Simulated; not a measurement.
# HgSe (model cell, started as layered BN type): following an unstable mode, part 2 of 2

Aim: this structure of HgSe (model cell, started as layered BN type) is to be tested for unstable modes, and one is followed downhill.

DFT PBE, scalar-relativistic, plane waves, PAW; PAW set soft_1.

So far, highest frequency on the path or at a solved wavevector (cm⁻¹): step 2 (response at finite wavevector) 194. Also lowest frequency on the path (cm⁻¹): step 2 -86.3.

The structure was built from a prototype and need not be the compound's stable phase.

### 5. Energy along the mode, all amplitudes (two of the runs are shown above)

An imaginary frequency means negative curvature, so the energy should fall and then rise again as anharmonic terms take over.

Numbers from this step:

* depth at the lowest point sampled: 74.66 meV/atom
* largest atomic shift at that point: 0.45 Å

Table of energy from the parent by largest atomic shift:

```
largest atomic shift (Å)  energy from the parent (meV/atom)
                   0.000                                  0
                   0.040                              -1.20
                   0.080                              -4.75
                   0.140                              -14.0
                   0.220                              -31.8
                   0.320                              -56.0
                   0.450                              -74.7
                   0.600                              -38.0
```

Displacement at unit largest shift by atom:

```
atom  x (Å)  y (Å)  z (Å)  size
 Hg1   0.00   0.00   0.39  0.39
 Hg2   0.00   0.00   0.39  0.39
 Se3   0.00   0.00  -1.00  1.00
 Se4   0.00   0.00  -1.00  1.00
```

The lowest of the steps tried is at 0.45 Å, 74.7 meV/atom below the parent; the bottom of the well need not coincide with a step.

### 6. Relaxing from the distorted cell

Starting from the lowest point found, all atoms and the cell are let go, so that strain and other modes of the same symmetry can join in.

input.yaml reads:

```yaml
crystal:
  lattice:
    - [4.5841897123, 0.0, 0.0]
    - [-2.2920948562, 3.9700247466, 0.0]
    - [0.0, 0.0, 6.681726602]
  atoms:
    - { symbol: Hg, position: [0.3333333333, 0.6666666667, 0.2765141581] }
    - { symbol: Hg, position: [0.6666666667, 0.3333333333, 0.7765141581] }
    - { symbol: Se, position: [0.6666666667, 0.3333333333, 0.1826521382] }
    - { symbol: Se, position: [0.3333333333, 0.6666666667, 0.6826521382] }
kpoints:
  mp_grid: { grid: [12, 12, 6] }
hamiltonian:
  xc: pbe
  pseudopotentials: { kind: paw, paw: { folder: soft_1 } }
scf:
  occupations: { method: methfessel_paxton, width: 0.2 }
output:
  forces: true
  stress: true
  eigenvalues: true
relax:
  adjacent_minimum: "off"
  f_tol: 0.002
  max_steps: 120
  cell: { stress_tol: 0.03 }
```

Command:

```
> dft run input.yaml --threads 4 --pin off --max-ram 10240MiB --backend cpu --events-out ev --progress --plain --runs-dir out
```

Numbers of over 12 decimals in the logs are rounded to 6 here.

The log of the run:

```text
[...]
Crystal: 4 atoms, lattice volume = 121.603 Å³
Basis set: ecut = 420 eV, 2393 PW (Γ), exchange–correlation on 64×64×90 points (8 copies of the dense FFT grid, shifted against one another)
Bands: 44, of which v1, the nominal top of the filled ones, is band 36 counted from 1 (35 counted from 0)
Symmetry: 12 space group operations
[...]
k-points: 76 of 864 (time reversal used)
[...]
SCF iter   1: F=—  HF=-38570.320710 eV  |F-HF|=—  |Δ(HF+E_count)|=         —  Δρ=3.00e-2  dr2=8.93e-1  ethr=3.10e-3  ⟨swp⟩=6.9  Hψ=12360  notcnv=0
[...]
SCF iter   7: F=-38570.012459 eV  HF=-38570.012459 eV  |F-HF|=2.38e-8  |Δ(HF+E_count)|=   1.40e-6  S|Δr|=    0.00e0  Δρ=5.92e-6  dr2=4.51e-8  ethr=1.39e-10  ⟨swp⟩=10.8  Hψ=16688  notcnv=0
SCF 1 converged in 7 iterations: F = -38570.012459 eV  dr2 = 4.51e-8
[...]
relax step   1: F+E_penalty+E_count = -38570.01245856 eV  Δ(F+E_penalty+E_count) = +0.000e0 eV  max|allowed force component| = 4.183e-2 eV/Å  Δτ_max = 0.0000 Å  P = +0.124 GPa  Ω = 121.603 Å³  (7 SCF iters, dr2 threshold 1.00e-7 eV, accepted)
Crystal: 4 atoms, lattice volume = 122.983 Å³
Basis set: ecut = 420 eV, 2417 PW (Γ), exchange–correlation on 64×64×90 points (8 copies of the dense FFT grid, shifted against one another)
[...]
SCF iter   6: F=-38570.120928 eV  HF=-38570.120928 eV  |F-HF|=3.23e-7  |Δ(HF+E_count)|=   1.18e-6  S|Δr|=    0.00e0  Δρ=1.56e-5  dr2=3.82e-7  ethr=5.56e-10  ⟨swp⟩=5.9  Hψ=17482  notcnv=0
SCF 2 converged in 6 iterations: F = -38570.120928 eV  dr2 = 3.82e-7
relax step   2: F+E_penalty+E_count = -38570.12092815 eV  Δ(F+E_penalty+E_count) = -1.085e-1 eV  max|allowed force component| = 5.302e-2 eV/Å  Δτ_max = 0.0532 Å  P = -0.128 GPa  Ω = 122.983 Å³  energy of the carried Pulay correction = -2.458e-4 eV  (6 SCF iters, dr2 threshold 4.00e-7 eV, accepted)
Crystal: 4 atoms, lattice volume = 122.247 Å³
Basis set: ecut = 420 eV, 2419 PW (Γ), exchange–correlation on 64×64×90 points (8 copies of the dense FFT grid, shifted against one another)
[...]
SCF iter   7: F=-38570.147543 eV  HF=-38570.147543 eV  |F-HF|=1.02e-7  |Δ(HF+E_count)|=   2.30e-8  S|Δr|=    0.00e0  Δρ=1.00e-5  dr2=1.40e-7  ethr=5.56e-10  ⟨swp⟩=7.3  Hψ=17712  notcnv=0
SCF 3 converged in 7 iterations: F = -38570.147543 eV  dr2 = 1.40e-7
[...]
relax step   3: F+E_penalty+E_count = -38570.14754327 eV  Δ(F+E_penalty+E_count) = -2.662e-2 eV  max|allowed force component| = 3.203e-2 eV/Å  Δτ_max = 0.0605 Å  P = +0.184 GPa  Ω = 122.247 Å³  energy of the carried Pulay correction = -1.153e-4 eV  (7 SCF iters, dr2 threshold 4.00e-7 eV, accepted)
[...]
relax step   4: F+E_penalty+E_count = -38570.14910800 eV  Δ(F+E_penalty+E_count) = -1.565e-3 eV  max|allowed force component| = 4.898e-3 eV/Å  Δτ_max = 0.0111 Å  P = +0.005 GPa  Ω = 122.790 Å³  energy of the carried Pulay correction = -2.119e-4 eV  (6 SCF iters, dr2 threshold 1.57e-7 eV, accepted)
[...]
relax step   5: F+E_penalty+E_count = -38570.14913227 eV  Δ(F+E_penalty+E_count) = -2.427e-5 eV  max|allowed force component| = 4.691e-5 eV/Å  Δτ_max = 0.0018 Å  P = +0.006 GPa  Ω = 122.789 Å³  energy of the carried Pulay correction = -2.116e-4 eV  (7 SCF iters, dr2 threshold 1.50e-9 eV, accepted)
Basis set: ecut = 420 eV, 2383 PW (Γ), exchange–correlation on 60×60×100 points (8 copies of the dense FFT grid, shifted against one another)
[...]
SCF iter   8: F=-38570.149309 eV  HF=-38570.149309 eV  |F-HF|=7.28e-12  |Δ(HF+E_count)|=  7.06e-10  S|Δr|=    0.00e0  Δρ=7.02e-8  dr2=7.97e-12  ethr=1.00e-12  ⟨swp⟩=4.1  Hψ=16459  notcnv=0
SCF 6 converged in 8 iterations: F = -38570.149309 eV  dr2 = 7.97e-12
relax step   6: F+E_penalty+E_count = -38570.14930921 eV  Δ(F+E_penalty+E_count) = -1.769e-4 eV  max|allowed force component| = 6.616e-4 eV/Å  Δτ_max = 0.0000 Å  P = +0.004 GPa  Ω = 122.789 Å³  stress off target by 1.03e-2 GPa  SCF on the basis re-selected at this cell (its energy is not comparable with the rows above)  (8 SCF iters)
basis re-selected at this cell: Δ(F+E_penalty+E_count) = -1.769e-4 eV, ΔP = -0.002 GPa vs the last step (what re-selecting the basis moved, of the pressure what is left beyond the Pulay correction that the steps carried, after the strain that the cell walked since its last selection, with what the two solves' SCF thresholds leave and, on support functions, any second-order correction that the steps lacked; it is no measure of the basis error at this ecutwfc). The dense FFT grid was sized anew with the basis: this SCF ran on 30×30×50 points, the steps before it on 32×32×45, so part of this shift can come from that change (see relax.cell in the input reference). [rest of the remark cut]
SCF converged after 8 iterations
[...]
Free energy (F): -38570.149309 eV
[...]
Internal energy: -38570.151529 eV  (E = F + TS)
E sigma→0 (E₀):  -38570.149864 eV
Entropy (-TS):   0.002220 eV (0.555 meV/atom)
Fermi energy:    7.325330 eV
[...]
--- Forces (eV/Å), atoms counted from 1 ---
  atom   1  Hg    -0.00000000     0.00000000     0.00066174
  atom   2  Hg     0.00000000     0.00000000     0.00066174
  atom   3  Se     0.00000000     0.00000000    -0.00066138
  atom   4  Se    -0.00000000    -0.00000000    -0.00066138
  max |Σ_I F_I| component: 7.14e-7 eV/Å
--- Stress (GPa, compression-positive) ---
        0.001350      -0.000000       0.000000
       -0.000000       0.001350       0.000000
        0.000000       0.000000       0.010312
  P = ⅓ Tr σ = 0.0043 GPa (0.043 kbar)
--- Band table (eV; the first three rows and the last of 76) ---
  k-point 0: bands = [... 32 lower, 6.5002, 6.5002, 7.2418, 7.3057, 7.3057, 8.2442, 12.8787, 12.8787, ... 4 higher]
  k-point 1: bands = [... 32 lower, 6.5497, 6.5497, 7.2464, 7.2464, 7.6558, 8.2819, 12.7589, 12.9279, ... 4 higher]
  k-point 2: bands = [... 32 lower, 6.6877, 6.6877, 7.0888, 7.0888, 8.1728, 8.3690, 12.4021, 13.0745, ... 4 higher]
  k-point 75: bands = [... 32 lower, 4.9431, 4.9431, 6.0716, 6.0716, 9.8609, 9.8609, 12.7947, 12.7947, ... 4 higher]
--- Relaxed structure (5 steps of the walk, 5 accepted, 1 SCFs on fresh bases) ---
  F+E_penalty+E_count = -38570.14930921 eV   max|allowed force component| = 6.616e-4 eV/Å   (the final SCF, on the basis selected at the relaxed cell)
  cell:  # Å, volume = 122.7888 Å³
    - [4.425595, 2.786869489165895e-11, 0]
    - [-2.212798, 3.832678, 0]
    - [0, 0, 7.239101]
  atoms:
    - { symbol: Hg, position: [0.333333, 0.666667, 0.291592] }
    - { symbol: Hg, position: [0.666667, 0.333333, 0.791592] }
    - { symbol: Se, position: [0.666667, 0.333333, 0.167574] }
    - { symbol: Se, position: [0.333333, 0.666667, 0.667574] }
```

Run time: 56 s. Hardware: 4 threads of Arm Neoverse V2, shared host; peak memory 0.63 GiB; 3.7 min of CPU time.

The steps of the relaxation:

```
step  energy less that of the first step (eV)  largest force component (eV/Å)  pressure (GPa)  volume (Å³)
   1                                   0.0000                          0.0418            0.12       121.60
   2                                  -0.1085                          0.0530           -0.13       122.98
   3                                  -0.1351                          0.0320            0.18       122.25
   4                                  -0.1366                          0.0049            0.00       122.79
   5                                  -0.1367                          0.0000            0.01       122.79
  6*                                  -0.1369                          0.0007            0.00       122.79
```

Relaxation steps marked * repeat the geometry before them on a plane-wave basis chosen anew for their cell, so energy and pressure can jump there.

Forces are held to the 12 operations that the run works with; a distortion that breaks them can't arise in this run.

```
conventional cell, symmetrised  before  after  change
                         a (Å)   4.584  4.426  -3.5 %
                         b (Å)   4.584  4.426  -3.5 %
                         c (Å)   6.682  7.239  +8.3 %
              volume (Å³/atom)   30.40  30.70  +1.0 %
```

The atoms that moved most (Å, as changes of fractional coordinates times the final cell):

```
atom     dx     dy      dz  length
 Se3  0.000  0.000  -0.109   0.109
 Hg1  0.000  0.000   0.109   0.109
 Hg2  0.000  0.000   0.109   0.109
 Se4  0.000  0.000  -0.109   0.109
```

This step gave:

```
pressure        : 0.004338 GPa
volume per atom : 30.70 Å³
```

The distorted start has space group P6_3mc; the relaxation ends in P6_3mc.

### 7. The new phase in its own primitive cell

The relaxed structure is symmetrised, reduced to its primitive cell and relaxed tightly, as its phonons need.

input.yaml, the sections that differ from step 6:

```yaml
crystal:
  lattice:
    - [4.4255952439, 0.0, 0.0]
    - [-2.2127976219, 3.8326779081, 0.0]
    - [0.0, 0.0, 7.2391014141]
  atoms:
    - { symbol: Hg, position: [0.3333333333, 0.6666666667, 0.2915924987] }
    - { symbol: Hg, position: [0.6666666667, 0.3333333333, 0.7915924987] }
    - { symbol: Se, position: [0.6666666667, 0.3333333333, 0.1675737976] }
    - { symbol: Se, position: [0.3333333333, 0.6666666667, 0.6675737976] }
relax:
  adjacent_minimum: "off"
  f_tol: 0.001
  max_steps: 60
  cell: { stress_tol: 0.01 }
# kpoints, hamiltonian, scf, output: as in step 6
```

The log of the run:

```text
[...]
Crystal: 4 atoms, lattice volume = 122.789 Å³
Basis set: ecut = 420 eV, 2383 PW (Γ), exchange–correlation on 60×60×100 points (8 copies of the dense FFT grid, shifted against one another)
Bands: 44, of which v1, the nominal top of the filled ones, is band 36 counted from 1 (35 counted from 0)
Symmetry: 12 space group operations
[...]
--- Relaxed structure (2 steps of the walk, 2 accepted, 1 SCFs on fresh bases) ---
[...]
cell:  # Å, volume = 122.8083 Å³
    - [4.425427, -2.8866315642917745e-11, 0]
    - [-2.212713, 3.832532, 0]
    - [0, 0, 7.240805]
  atoms:
    - { symbol: Hg, position: [0.333333, 0.666667, 0.291631] }
    - { symbol: Hg, position: [0.666667, 0.333333, 0.791631] }
    - { symbol: Se, position: [0.666667, 0.333333, 0.167535] }
    - { symbol: Se, position: [0.333333, 0.666667, 0.667535] }
[key lines of the parts left out:]
SCF converged after 5 iterations
Free energy (F): -38570.149309 eV
Fermi energy:    7.323178 eV
P = ⅓ Tr σ = -0.0025 GPa (-0.025 kbar)
```

The job ended after 26 s (4 threads; peak memory 0.62 GiB; 1.7 min of CPU time).

Little changed from the start: no atom moved by 0.005 Å and no cell edge by 0.1 %.

This step gave:

```
pressure : -0.002475 GPa
```

The largest force component left is 0.34 meV/Å and the pressure is -0.002 GPa, within the tolerances set. The cell now holds 30.70 Å³/atom.

### 8. Modes of the new phase

A relaxed structure may still be a saddle point, so its zone-centre modes are computed. No field response is asked, since the mesh shows no gap.

input.yaml, the sections that differ from step 7:

```yaml
crystal:
  lattice:
    - [4.4254269518, 0.0, 0.0]
    - [-2.2127134759, 3.8325321629, 0.0]
    - [0.0, 0.0, 7.2408050232]
  atoms:
    - { symbol: Hg, position: [0.3333333333, 0.6666666667, 0.2916312222] }
    - { symbol: Hg, position: [0.6666666667, 0.3333333333, 0.7916312222] }
    - { symbol: Se, position: [0.6666666667, 0.3333333333, 0.1675350741] }
    - { symbol: Se, position: [0.3333333333, 0.6666666667, 0.6675350741] }
output:
  eigenvalues: true
phonons:
  method: dfpt
# kpoints, hamiltonian, scf: as in step 7
# relax: removed
```

The log of the run:

```text
[...]
Crystal: 4 atoms, lattice volume = 122.808 Å³
Basis set: ecut = 420 eV, 2383 PW (Γ), exchange–correlation on 60×60×100 points (8 copies of the dense FFT grid, shifted against one another)
Bands: 44, of which v1, the nominal top of the filled ones, is band 36 counted from 1 (35 counted from 0)
Symmetry: 12 space group operations
k-points: 242 of 864 (irreducible under 2 space group operations, time reversal used)
[...]
SCF iter   1: F=—  HF=-38570.461920 eV  |F-HF|=—  |Δ(HF+E_count)|=         —  Δρ=2.99e-2  dr2=9.11e-1  ethr=3.10e-3  ⟨swp⟩=6.8  Hψ=39281  notcnv=0
[...]
SCF iter  12: F=-38570.149309 eV  HF=-38570.149309 eV  |F-HF|=2.18e-11  |Δ(HF+E_count)|=  2.91e-11  S|Δr|=    0.00e0  Δρ=1.62e-8  dr2=4.11e-13  ethr=1.00e-12  ⟨swp⟩=11.1  Hψ=54713  notcnv=0
SCF 1 converged in 12 iterations: F = -38570.149309 eV  dr2 = 4.11e-13
[...]
DFPT response loops at Γ: preconditioner auto → none (partly filled bands, converged f_vac=0.216); β = 0.50; Broyden in place of MSR1
SCF converged after 12 iterations
[...]
Free energy (F): -38570.149309 eV
[...]
Internal energy: -38570.151530 eV  (E = F + TS)
E sigma→0 (E₀):  -38570.149864 eV
Entropy (-TS):   0.002221 eV (0.555 meV/atom)
Fermi energy:    7.323178 eV
[...]
--- Band table (eV; the first three rows and the last of 242) ---
  k-point 0: bands = [... 32 lower, 6.4985, 6.4985, 7.2391, 7.3036, 7.3036, 8.2442, 12.8775, 12.8775, ... 4 higher]
  k-point 1: bands = [... 32 lower, 6.5479, 6.5479, 7.2443, 7.2443, 7.6531, 8.2817, 12.7554, 12.9266, ... 4 higher]
  k-point 2: bands = [... 32 lower, 6.6859, 6.6859, 7.0868, 7.0868, 8.1704, 8.3683, 12.3995, 13.0733, ... 4 higher]
  k-point 241: bands = [... 32 lower, 5.2851, 5.2851, 6.0022, 6.0022, 9.7971, 9.7971, 12.3157, 12.3157, ... 4 higher]
--- Phonons (Γ-DFPT): 4 representative perturbations + reference, on 242 of 864 k-points (Σ response iterations 13) ---
  k mesh reduced under 2 symmetry operations, with k and −k counted as one. Each operation leaves every solved perturbation unchanged. A smaller set is not used because it would not reduce the number of displacements times k-points to solve
  ASR residual: 6.691e-5 → 0.000e0 eV/Å²; symmetrization residual: 1.753e-5 eV/Å²
  ASR residual per site (eV/Å²): 6.69e-5 6.69e-5 3.98e-5 3.98e-5
[...]
non-analytic LO–TO correction: not included (Born effective charges unavailable; polar crystals: no LO–TO splitting at Γ)
```

It took 2.6 min on 4 threads; peak memory 3.3 GiB.

Numbers from this step:

```
sum-rule residual before enforcement                    : 6.69e-5 eV/Å²
point group                                             : 6mm
highest optical mode at the zone centre (no LO-TO term) : 162.1 cm⁻¹
lowest optical zone-centre mode                         : 21.01 cm⁻¹
```

Patterns of degenerate modes are one choice out of their space. Modes at Γ, with each element's share of the kinetic energy:

```
mode  frequency (cm⁻¹)  symmetry  Hg %  Se %
   1               0.0  acoustic    72    28
   2               0.0  acoustic    72    28
   3               0.0  acoustic    72    28
   4              21.0        E2    83    17
   5              21.0        E2    83    17
   6              80.9        B1    96     4
   7             108.0        A1    28    72
   8             115.4        E1    28    72
   9             115.4        E1    28    72
  10             129.6        E2    17    83
  11             129.6        E2    17    83
  12             162.1        B1     4    96
```

Displacements in mode 5 (21.0 cm⁻¹), the largest set to 1:
```
Hg1 -0.11  1.00  0.00
Hg2  0.11 -1.00  0.00
Se3 -0.08  0.73  0.00
Se4  0.08 -0.73  0.00
```

Displacements in mode 12 (162.1 cm⁻¹), the largest set to 1:
```
Hg1  0.00  0.00 -0.12
Hg2  0.00  0.00  0.12
Se3  0.00  0.00 -1.00
Se4  0.00  0.00  1.00
```

Before it was imposed, the acoustic sum rule was missed by 6.7e-5 eV/Å². Small misses are needed for a sound result but don't prove that mesh and cutoff are converged. The lowest optical mode is real, 21.0 cm⁻¹.

### 9. What came out

```
unstable mode of the parent                                                      : q = (0, 0, 0), 86i cm⁻¹
depth at the lowest point sampled                                                : 74.7 meV/atom
largest atomic shift at that point                                               : 0.45 Å
space group reached (within 0.01 Å)                                              : P6_3mc
energy gained over the parent (first relaxation, on the mesh of the frozen mode) : 109 meV/atom
volume per atom, phase reached                                                   : 30.7 Å³
lowest optical zone-centre mode, phase reached                                   : 21.0 cm⁻¹
highest optical mode at the zone centre (no LO-TO term), phase reached           : 162 cm⁻¹
```

**Reading.** Along this mode the structure falls into P6_3mc, 109 meV/atom below the parent. At the parent's cell the well is 74.66 meV/atom deep on the steps tried, with its lowest point at a shift of 0.45 Å. Relaxing atoms and cell changes the gain by +34.17 meV/atom against the lowest step (energies at zero smearing). The new phase has no imaginary mode at the zone centre of its cell; other wavevectors were not checked. Each path keeps the symmetry of its pattern, so a lower phase may lie along a pattern not tried. Where the functional closes the gap at Γ, the partly filled states at that one point of a Γ-centred mesh soften the zone-centre modes by up to a few per cent. With no gap, or one that is small against the smearing, the frequencies hang on the k mesh and the smearing, most of all near Kohn anomalies. A semilocal functional can close a gap that the real compound would have, so the metallic treatment may be an artefact of the level. Spin-orbit coupling is left out, which can matter for the heavy elements here. The starting cell was built on a prototype and not taken from a measurement, so the phase need not exist.

[Logs are printed without paths, hosts, clocks, repeated set-up lines and the standing remarks that a program may print on its own settings, such as how far it seeks lower states.]

[Hosts, paths, dates, database ids (printed as entryN), source tags and the programs' standing remarks are cut or masked in the printed files.]
